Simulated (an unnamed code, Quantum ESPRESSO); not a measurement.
# Y2COF MXene, 1 layer: capacitance across a vacuum gap, part 4 of 5

Wanted: the capacitance of Y2COF MXene, 1 layer by the effective screening medium.

Quantum ESPRESSO 7.5; plane-wave DFT, LDA, GBRV ultrasoft pseudopotentials; geometry by the unnamed code with PAW datasets.

So far. Step 8 (Ground state: charge 0.0628 e): The electrode's potential over the Fermi level goes from 9.225 to 12.125 eV, the far face's from 4.848 to 4.844 eV. Step 8 (Ground state: charge 0.0628 e): Gauss's law asks for a slope of 180.95 q/A = 1.044 eV/Å in the gap; the run gives 1.045.

### Step 10. SCF with pw.x: between two electrodes with a field of -0.004 Ry/bohr

bc2 puts electrodes at both ends of the cell; esm_efield times the cell length sets the bias between them, and the slab stays neutral.

File bc2.in:

```
&control
  prefix = 'bc2'
  outdir = './out'
  pseudo_dir = './pseudo'
  calculation = 'scf'
  tprnfor = .true.
/
&system
  ibrav = 0
  nat = 5
  ntyp = 4
  ecutwfc = 40
  ecutrho = 200
  occupations = 'smearing'
  smearing = 'fd'
  degauss = 0.004
  assume_isolated = 'esm'
  esm_bc = 'bc2'
  esm_efield = -0.004
/
&electrons
  conv_thr = 1e-07
  mixing_beta = 0.4
  electron_maxstep = 120
  mixing_mode = 'local-TF'
/
ATOMIC_SPECIES
  F   18.9984  f_lda_v1.4.uspp.F.UPF
  Y   88.9058  y_lda_v1.4.uspp.F.UPF
  C   12.0110  c_lda_v1.2.uspp.F.UPF
  O   15.9990  o_lda_v1.2.uspp.F.UPF
CELL_PARAMETERS angstrom
  3.54573382918689 -0.00000000000000 0.00000000000000
  -1.77286691459344 3.07069557113372 -0.00000000000000
  0.00000000000000 -0.00000000000000 21.08373083160000
ATOMIC_POSITIONS crystal
  F   0.333333333333 0.666666666667 -0.120263141256
  Y   0.666666666667 0.333333333333 -0.063588430892
  C   -0.000000000000 -0.000000000000 -0.000635493211
  Y   0.333333333333 0.666666666667 0.085681840635
  O   0.666666666667 0.333333333333 0.120263141256
K_POINTS automatic
  24 24 1 0 0 0
```

Command:

```console
OMP_NUM_THREADS=1 mpirun -n 4 pw.x -nk 4 -in bc2.in > bc2.out
```

The log of the run:

```text
[banner, memory and clock lines left out]
Program PWSCF v.7.5 starts
[citation notice left out]

[...]
Message from routine setup:
[...]
bravais-lattice index     =            0
     lattice parameter (alat)  =       6.7005  a.u.
     unit-cell volume          =    1549.1268 (a.u.)^3
     number of atoms/cell      =            5
     number of atomic types    =            4
     number of electrons       =        39.00
     number of Kohn-Sham states=           24
     kinetic-energy cutoff     =      40.0000  Ry
     charge density cutoff     =     200.0000  Ry
     scf convergence threshold =      1.0E-07
     mixing beta               =       0.4000
     number of iterations used =            8  local-TF  mixing
     Exchange-correlation= SLA  PZ   NOGX NOGC
                           (   1   1   0   0   0   0   0)

     Effective Screening Medium Method
     Boundary Conditions: Metal-Slab-Metal
     total charge in unit cell        =   0.0000
     field strength                   =  -0.0040 Ry/a.u.
     grid points for fit at edges     =        4

[...]
PseudoPot. # 1 for F  read from file:
     ./pseudo/f_lda_v1.4.uspp.F.UPF
     Pseudo is Ultrasoft, Zval =  7.0
     Generated by new atomic code, or converted to UPF format
     Using radial grid of  799 points,  4 beta functions with:
                l(1) =   0
                l(2) =   0
                l(3) =   1
                l(4) =   1
     Q(r) pseudized with  8 coefficients,  rinner =    0.950   0.950   0.950

     PseudoPot. # 2 for Y  read from file:
     ./pseudo/y_lda_v1.4.uspp.F.UPF
     Pseudo is Ultrasoft + core correction, Zval = 11.0
     Generated by new atomic code, or converted to UPF format
     Using radial grid of  885 points,  6 beta functions with:
                l(1) =   0
                l(2) =   0
                l(3) =   1
                l(4) =   1
                l(5) =   2
                l(6) =   2
     Q(r) pseudized with  8 coefficients,  rinner =    1.200   1.200   1.200
                                                       1.200   1.200

     PseudoPot. # 3 for C  read from file:
     ./pseudo/c_lda_v1.2.uspp.F.UPF
     Pseudo is Ultrasoft + core correction, Zval =  4.0
     Generated by new atomic code, or converted to UPF format
     Using radial grid of  721 points,  4 beta functions with:
                l(1) =   0
                l(2) =   0
                l(3) =   1
                l(4) =   1
     Q(r) pseudized with  8 coefficients,  rinner =    1.100   1.100   1.100

     PseudoPot. # 4 for O  read from file:
     ./pseudo/o_lda_v1.2.uspp.F.UPF
     Pseudo is Ultrasoft + core correction, Zval =  6.0
     Generated by new atomic code, or converted to UPF format
     Using radial grid of  737 points,  5 beta functions with:
                l(1) =   0
                l(2) =   0
                l(3) =   1
                l(4) =   1
                l(5) =   2
     Q(r) pseudized with  8 coefficients,  rinner =    0.900   0.900   0.900
                                                       0.900   0.900

     atomic species   valence    mass     pseudopotential
     F                 7.00    18.99840     F ( 1.00)
     Y                11.00    88.90580     Y ( 1.00)
     C                 4.00    12.01100     C ( 1.00)
     O                 6.00    15.99900     O ( 1.00)

      6 Sym. Ops. (no inversion) found

[...]
number of k points=    61  Fermi-Dirac smearing, width (Ry)=  0.0040
[...]
Dense  grid:    73739 G-vectors     FFT dimensions: (  32,  32, 180)

     Smooth grid:    53123 G-vectors     FFT dimensions: (  27,  27, 162)

     Initial potential from superposition of free atoms

     starting charge      38.9924, renormalised to      39.0000

     negative rho (up, down):  4.923E-04 0.000E+00
     Starting wfcs are   38 randomized atomic wfcs

     Self-consistent Calculation

     iteration #  1     ecut=    40.00 Ry     beta= 0.40
     Davidson diagonalization with overlap
     ethr =  1.00E-02,  avg # of iterations =  1.0

     negative rho (up, down):  2.837E-07 0.000E+00

     total energy              =    -278.40263401 Ry
     estimated scf accuracy    <       1.35195776 Ry

     iteration #  2     ecut=    40.00 Ry     beta= 0.40
[...]
total energy              =    -278.07986794 Ry
     estimated scf accuracy    <       0.68122678 Ry

     iteration #  3     ecut=    40.00 Ry     beta= 0.40
[...]
total energy              =    -278.52473925 Ry
     estimated scf accuracy    <       0.69199082 Ry

     iteration #  4     ecut=    40.00 Ry     beta= 0.40
[...]
total energy              =    -278.43145373 Ry
     estimated scf accuracy    <       0.37686459 Ry

     iteration #  5     ecut=    40.00 Ry     beta= 0.40
[...]
total energy              =    -278.43942509 Ry
     estimated scf accuracy    <       0.10583630 Ry

     iteration #  6     ecut=    40.00 Ry     beta= 0.40
[...]
total energy              =    -278.45486591 Ry
     estimated scf accuracy    <       0.04178838 Ry

[...]
iteration # 27     ecut=    40.00 Ry     beta= 0.40
[...]
negative rho (up, down):  3.754E-04 0.000E+00

[...]
total energy              =    -278.45614470 Ry
     estimated scf accuracy    <       0.00000073 Ry

     iteration # 28     ecut=    40.00 Ry     beta= 0.40
[...]
negative rho (up, down):  4.059E-04 0.000E+00

[...]
total energy              =    -278.45612366 Ry
     estimated scf accuracy    <       0.00000060 Ry

     iteration # 29     ecut=    40.00 Ry     beta= 0.40
[...]
negative rho (up, down):  3.999E-04 0.000E+00

[...]
total energy              =    -278.45612070 Ry
     estimated scf accuracy    <       0.00000052 Ry

     iteration # 30     ecut=    40.00 Ry     beta= 0.40
[...]
negative rho (up, down):  4.419E-04 0.000E+00

[...]
End of self-consistent calculation

          k = 0.0000 0.0000 0.0000 (  6621 PWs)   bands (ev):

   -48.1090 -46.7950 -30.6383 -27.9306 -27.9306 -27.9132 -27.1371 -26.6547
   -26.6547 -22.3479 -14.9719 -12.4341 -12.4341 -12.3552  -9.3595  -9.3595
    -9.1097  -7.4949  -6.2987  -6.2987  -3.6680  -2.7662  -2.7658  -2.6014

          k = 0.0000 0.0481 0.0000 (  6625 PWs)   bands (ev):

   -48.1079 -46.7938 -30.6399 -27.9919 -27.9330 -27.8576 -27.1382 -26.6747
   -26.6576 -22.3286 -14.9651 -12.4519 -12.4320 -12.3351  -9.3808  -9.3438
    -9.0837  -7.4753  -6.3564  -6.3085  -3.6464  -2.7923  -2.7414  -2.5843

[...]
the Fermi energy is    -6.6647 ev

!    total energy              =    -278.45612601 Ry
     estimated scf accuracy    <       0.00000009 Ry
     smearing contrib. (-TS)   =      -0.00306956 Ry
     internal energy E=F+TS    =    -278.45305646 Ry

     The total energy is F=E-TS. E is the sum of the following terms:
     one-electron contribution =   -7784.47131783 Ry
     hartree contribution      =    3889.38743472 Ry
     xc contribution           =     -74.56916643 Ry
     ewald contribution        =    3691.19999308 Ry

     convergence has been achieved in  30 iterations

     negative rho (up, down):  4.419E-04 0.000E+00

     Forces acting on atoms (cartesian axes, Ry/au):

     atom    1 type  1   force =    -0.00000000   -0.00000000    0.02047199
     atom    2 type  2   force =     0.00000000    0.00000000   -0.00104072
     atom    3 type  3   force =    -0.00000000   -0.00000000   -0.00303831
     atom    4 type  2   force =     0.00000000    0.00000000    0.00213610
     atom    5 type  4   force =     0.00000000    0.00000000   -0.01841375

     Total force =     0.027804     Total SCF correction =     0.001139

[...]
```

Read from the output:

```
Fermi energy                                                   : -6.665 eV
slope of the potential below                                   : 0.04457 eV/Å
vacuum line at the lower end of the cell, over the Fermi level : 4.496 eV
slope of the potential above                                   : 0.04458 eV/Å
vacuum line at the upper end of the cell, over the Fermi level : 6.665 eV
```

Electrostatic potential energy of an electron; zero at the Fermi level. The potential energy, planar mean by z:

z (Å), potential energy, planar mean (eV) and a bar from the least value:
```
    -10.5        4.5 ###########################
    -10.0        4.5 ###########################
     -9.5        4.5 ############################
     -9.0        4.6 ############################
     -8.5        4.6 ############################
     -8.0        4.6 ############################
     -7.5        4.6 ############################
     -7.0        4.7 ############################
     -6.5        4.7 ############################
     -6.0        4.7 ############################
     -5.5        4.7 ############################
     -5.0        4.7 ############################
     -4.5        4.8 ############################
     -4.0        4.7 ############################
     -3.5        4.3 ###########################
     -3.0        1.3 ########################
     -2.5       -5.5 ################
     -2.0       -7.3 ##############
     -1.5      -18.8 
     -1.0      -14.5 #####
     -0.5       -4.1 #################
      0.0       -4.7 #################
      0.5        0.5 #######################
      1.0       -1.6 ####################
      1.5      -14.4 #####
      2.0      -18.2 #
      2.5      -10.1 ##########
      3.0        1.0 #######################
      3.5        5.4 #############################
      4.0        6.2 #############################
      4.5        6.4 ##############################
      5.0        6.4 ##############################
      5.5        6.4 ##############################
      6.0        6.5 ##############################
      6.5        6.5 ##############################
      7.0        6.5 ##############################
      7.5        6.5 ##############################
      8.0        6.6 ##############################
      8.5        6.6 ##############################
      9.0        6.6 ##############################
      9.5        6.6 ##############################
     10.0        6.6 ##############################
```

The set field of -0.103 V/Å over 21.1 Å is a bias of 2.17 V; the two ends of the cell differ by 2.17 eV. The slope in the vacuum is 0.045 eV/Å in size, less than the set field, because the sheet's own dipole step takes up part of the bias.

### Step 11. Self-consistent run, with ecutwfc = 32, ecutrho = 160, smearing = gaussian and degauss = 0.005

How much does a setting matter? One run is repeated with a change.

File q3.w0.in:

```
&control
  prefix = 'q3.w0'
  outdir = './out'
  pseudo_dir = './pseudo'
  calculation = 'scf'
  tprnfor = .true.
/
&system
  ibrav = 0
  nat = 5
  ntyp = 4
  ecutwfc = 32
  ecutrho = 160
  occupations = 'smearing'
  smearing = 'gaussian'
  degauss = 0.005
  assume_isolated = 'esm'
  esm_bc = 'bc3'
  tot_charge = 0.0157
/
&electrons
  conv_thr = 1e-08
  mixing_beta = 0.4
  electron_maxstep = 120
  mixing_mode = 'local-TF'
/
ATOMIC_SPECIES
  F   18.9984  f_lda_v1.4.uspp.F.UPF
  Y   88.9058  y_lda_v1.4.uspp.F.UPF
  C   12.0110  c_lda_v1.2.uspp.F.UPF
  O   15.9990  o_lda_v1.2.uspp.F.UPF
CELL_PARAMETERS angstrom
  3.54573382918689 -0.00000000000000 0.00000000000000
  -1.77286691459344 3.07069557113372 -0.00000000000000
  0.00000000000000 -0.00000000000000 21.08373083160000
ATOMIC_POSITIONS crystal
  F   0.333333333333 0.666666666667 -0.025403269634
  Y   0.666666666667 0.333333333333 0.031271440730
  C   -0.000000000000 -0.000000000000 0.094224378411
  Y   0.333333333333 0.666666666667 0.180541712257
  O   0.666666666667 0.333333333333 0.215123012878
K_POINTS automatic
  24 24 1 0 0 0
```

Command:

```console
OMP_NUM_THREADS=1 mpirun -n 4 pw.x -nk 4 -in q3.w0.in > q3.w0.out
```

The log of the run:

```text
[banner, memory and clock lines left out]
Program PWSCF v.7.5 starts
[citation notice left out]

[...]
Message from routine setup:
[...]
bravais-lattice index     =            0
     lattice parameter (alat)  =       6.7005  a.u.
     unit-cell volume          =    1549.1268 (a.u.)^3
     number of atoms/cell      =            5
     number of atomic types    =            4
     number of electrons       =        38.98
     number of Kohn-Sham states=           23
     kinetic-energy cutoff     =      32.0000  Ry
     charge density cutoff     =     160.0000  Ry
     scf convergence threshold =      1.0E-08
     mixing beta               =       0.4000
     number of iterations used =            8  local-TF  mixing
     Exchange-correlation= SLA  PZ   NOGX NOGC
                           (   1   1   0   0   0   0   0)

     Effective Screening Medium Method
     Boundary Conditions: Vacuum-Slab-Metal
     total charge in unit cell        =   0.0157
     grid points for fit at edges     =        4

[...]
PseudoPot. # 1 for F  read from file:
     ./pseudo/f_lda_v1.4.uspp.F.UPF
     Pseudo is Ultrasoft, Zval =  7.0
     Generated by new atomic code, or converted to UPF format
     Using radial grid of  799 points,  4 beta functions with:
                l(1) =   0
                l(2) =   0
                l(3) =   1
                l(4) =   1
     Q(r) pseudized with  8 coefficients,  rinner =    0.950   0.950   0.950

     PseudoPot. # 2 for Y  read from file:
     ./pseudo/y_lda_v1.4.uspp.F.UPF
     Pseudo is Ultrasoft + core correction, Zval = 11.0
     Generated by new atomic code, or converted to UPF format
     Using radial grid of  885 points,  6 beta functions with:
                l(1) =   0
                l(2) =   0
                l(3) =   1
                l(4) =   1
                l(5) =   2
                l(6) =   2
     Q(r) pseudized with  8 coefficients,  rinner =    1.200   1.200   1.200
                                                       1.200   1.200

     PseudoPot. # 3 for C  read from file:
     ./pseudo/c_lda_v1.2.uspp.F.UPF
     Pseudo is Ultrasoft + core correction, Zval =  4.0
     Generated by new atomic code, or converted to UPF format
     Using radial grid of  721 points,  4 beta functions with:
                l(1) =   0
                l(2) =   0
                l(3) =   1
                l(4) =   1
     Q(r) pseudized with  8 coefficients,  rinner =    1.100   1.100   1.100

     PseudoPot. # 4 for O  read from file:
     ./pseudo/o_lda_v1.2.uspp.F.UPF
     Pseudo is Ultrasoft + core correction, Zval =  6.0
     Generated by new atomic code, or converted to UPF format
     Using radial grid of  737 points,  5 beta functions with:
                l(1) =   0
                l(2) =   0
                l(3) =   1
                l(4) =   1
                l(5) =   2
     Q(r) pseudized with  8 coefficients,  rinner =    0.900   0.900   0.900
                                                       0.900   0.900

     atomic species   valence    mass     pseudopotential
     F                 7.00    18.99840     F ( 1.00)
     Y                11.00    88.90580     Y ( 1.00)
     C                 4.00    12.01100     C ( 1.00)
     O                 6.00    15.99900     O ( 1.00)

      6 Sym. Ops. (no inversion) found

[...]
number of k points=    61  Gaussian smearing, width (Ry)=  0.0050
[...]
Dense  grid:    53123 G-vectors     FFT dimensions: (  27,  27, 162)

     Smooth grid:    37703 G-vectors     FFT dimensions: (  25,  25, 144)

     Initial potential from superposition of free atoms

     starting charge      38.9924, renormalised to      38.9843

     negative rho (up, down):  7.851E-04 0.000E+00
     Starting wfcs are   38 randomized atomic wfcs

     Self-consistent Calculation

     iteration #  1     ecut=    32.00 Ry     beta= 0.40
     Davidson diagonalization with overlap
     ethr =  1.00E-02,  avg # of iterations =  1.0

     negative rho (up, down):  9.195E-06 0.000E+00

     total energy              =    -278.39248023 Ry
     estimated scf accuracy    <       1.33402821 Ry

     iteration #  2     ecut=    32.00 Ry     beta= 0.40
[...]
negative rho (up, down):  1.793E-07 0.000E+00

[...]
total energy              =    -278.06582611 Ry
     estimated scf accuracy    <       0.69272646 Ry

     iteration #  3     ecut=    32.00 Ry     beta= 0.40
[...]
negative rho (up, down):  6.740E-08 0.000E+00

[...]
total energy              =    -278.50779386 Ry
     estimated scf accuracy    <       0.75017194 Ry

     iteration #  4     ecut=    32.00 Ry     beta= 0.40
[...]
negative rho (up, down):  9.173E-08 0.000E+00

[...]
total energy              =    -278.37313661 Ry
     estimated scf accuracy    <       0.37184597 Ry

     iteration #  5     ecut=    32.00 Ry     beta= 0.40
[...]
negative rho (up, down):  3.622E-07 0.000E+00

[...]
total energy              =    -278.44452966 Ry
     estimated scf accuracy    <       0.09209487 Ry

     iteration #  6     ecut=    32.00 Ry     beta= 0.40
[...]
negative rho (up, down):  6.359E-07 0.000E+00

[...]
total energy              =    -278.44292926 Ry
     estimated scf accuracy    <       0.06865646 Ry

[...]
iteration # 32     ecut=    32.00 Ry     beta= 0.40
[...]
negative rho (up, down):  4.718E-04 0.000E+00

[...]
total energy              =    -278.43407164 Ry
     estimated scf accuracy    <       0.00000010 Ry

     iteration # 33     ecut=    32.00 Ry     beta= 0.40
[...]
negative rho (up, down):  5.068E-04 0.000E+00

[...]
total energy              =    -278.43413236 Ry
     estimated scf accuracy    <       0.00000007 Ry

     iteration # 34     ecut=    32.00 Ry     beta= 0.40
[...]
negative rho (up, down):  5.133E-04 0.000E+00

[...]
total energy              =    -278.43412685 Ry
     estimated scf accuracy    <       0.00000003 Ry

     iteration # 35     ecut=    32.00 Ry     beta= 0.40
[...]
c_bands:  1 eigenvalues not converged
[...]
negative rho (up, down):  5.104E-04 0.000E+00

[...]
End of self-consistent calculation

          k = 0.0000 0.0000 0.0000 (  4655 PWs)   bands (ev):

   -49.2623 -47.8746 -31.7807 -29.0836 -29.0836 -29.0633 -28.2164 -27.7330
   -27.7330 -23.4011 -16.1246 -13.5616 -13.5616 -13.4822 -10.4081 -10.4081
   -10.1626  -8.6039  -7.4501  -7.4501  -4.7703  -3.9061  -3.9057

          k = 0.0000 0.0481 0.0000 (  4663 PWs)   bands (ev):

   -49.2612 -47.8734 -31.7824 -29.1437 -29.0860 -29.0089 -28.2174 -27.7529
   -27.7359 -23.3818 -16.1178 -13.5792 -13.5592 -13.4631 -10.4315 -10.3922
   -10.1347  -8.5852  -7.5071  -7.4598  -4.7500  -3.9283  -3.8814

[...]
the Fermi energy is    -7.8150 ev

!    total energy              =    -278.43412608 Ry
     estimated scf accuracy    <          8.9E-09 Ry
     smearing contrib. (-TS)   =      -0.00087567 Ry
     internal energy E=F+TS    =    -278.43325041 Ry

     The total energy is F=E-TS. E is the sum of the following terms:
     one-electron contribution =  -13731.84687088 Ry
     hartree contribution      =    6861.47757640 Ry
     xc contribution           =     -74.55311607 Ry
     ewald contribution        =    6666.48916013 Ry

     convergence has been achieved in  35 iterations

     negative rho (up, down):  5.104E-04 0.000E+00

     Forces acting on atoms (cartesian axes, Ry/au):

     atom    1 type  1   force =     0.00000000   -0.00000000    0.02104131
     atom    2 type  2   force =     0.00000000    0.00000000   -0.00415094
     atom    3 type  3   force =     0.00000000    0.00000000   -0.00266725
     atom    4 type  2   force =     0.00000000    0.00000000    0.00750870
     atom    5 type  4   force =     0.00000000    0.00000000   -0.02190156

     Total force =     0.031672     Total SCF correction =     0.000563

[...]
```

The changed values were drawn from a wide range, not chosen for quality; the comparison shows what they did here together.

Beside the run it was changed from:

```tsv
quantity	this run	unchanged run	difference
vacuum line at the upper end of the cell, over the Fermi level (eV)	7.816	7.773	0.042
vacuum line at the lower end of the cell, over the Fermi level (eV)	4.862	4.850	0.013
SCF iterations	35	23
```

This run starts from superposed atoms, the unchanged one from a saved density, so their iteration counts don't compare.

Levels move by up to 42 meV, a modest change.

(Part 4 of 5 ends here.)

[Logs are printed without paths, hosts, clocks, repeated set-up lines and the standing remarks that a program may print on its own settings, such as how far it seeks lower states.]

[Hosts, paths, dates, database ids (printed as entryN), source tags and the programs' standing remarks are cut or masked in the printed files.]

[Maps of the electrostatic potential energy from the unnamed code leave out the sawtooth potential of an applied field or a dipole correction, so their vacuum need not be flat; planar profiles and work functions include it.]
